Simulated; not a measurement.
Consider Pt wire along [111], 19 atoms a period.

The cell holds 19 atoms: 19 Pt. Cell: a = 12.414 Å, b = 13.283 Å, c = 6.688 Å, α = 90.0°, β = 90.0°, γ = 90.0°. Vacuum lies along a and b. The structure's axis is c.

```
Pt
1.0
    12.41400    0.00000    0.00000
     0.00000   13.28300    0.00000
     0.00000    0.00000    6.68814
Pt
19
Direct
  0.38941 0.32120 0.99969
  0.50002 0.50000 0.00000
  0.61062 0.32120 0.99969
  0.72179 0.50000 0.00000
  0.28823 0.61398 0.31514
  0.37664 0.43354 0.34088
  0.50002 0.63280 0.34139
  0.50002 0.27190 0.31481
  0.62340 0.43354 0.34088
  0.71180 0.61398 0.31514
  0.28823 0.38602 0.68486
  0.37664 0.56646 0.65912
  0.50002 0.36720 0.65861
  0.50002 0.72810 0.68519
  0.62340 0.56646 0.65912
  0.71180 0.38602 0.68486
  0.27824 0.50000 0.00000
  0.38941 0.67880 0.00031
  0.61062 0.67880 0.00031
```

Computed with an electronic-structure code: DFT PBE, plane waves, PAW; bands of a perfect wire; PAW set soft_1. Settings: cutoff 420 eV, 1×1×12 k-mesh, Fermi-Dirac occupations, smearing width 0.05 eV, PAW set soft 1. Spin-orbit coupling is left out.

**Question.** What does the calculation give for the electronic bands?

An even count of 342 valence electrons could fill 171 bands, but bands overlap in energy here, so the system is a metal. Of the bands kept, 2 cross the Fermi level on this path.

The electronic bands at the labelled points (eV, zero at the Fermi level; # counts the bands kept):

| point | #57 | #58 | #59 | #60 | #61 | #62 | #63 | #64 |
| --- | --- | --- | --- | --- | --- | --- | --- | --- |
| Γ | -0.18 | -0.14 | -0.07 | -0.01 | -0.01 | 0.06 | 0.06 | 0.07 |
| halfway | -0.23 | -0.06 | -0.05 | 0.01 | 0.02 | 0.03 | 0.03 | 0.15 |
| Z | -0.34 | -0.07 | -0.06 | 0.12 | 0.13 | 0.14 | 0.16 | 0.21 |

Run time: 4.6 min on 4 threads of Arm Neoverse V2, shared host (SCF, bands and DOS, PBE, Pt, 19 atoms, k-mesh 1×1×12, cutoff 420 eV).

[Logs are printed without paths, hosts, clocks, repeated set-up lines and the standing remarks that a program may print on its own settings, such as how far it seeks lower states.]

[Hosts, paths, dates, database ids (printed as entryN), source tags and the programs' standing remarks are cut or masked in the printed files.]
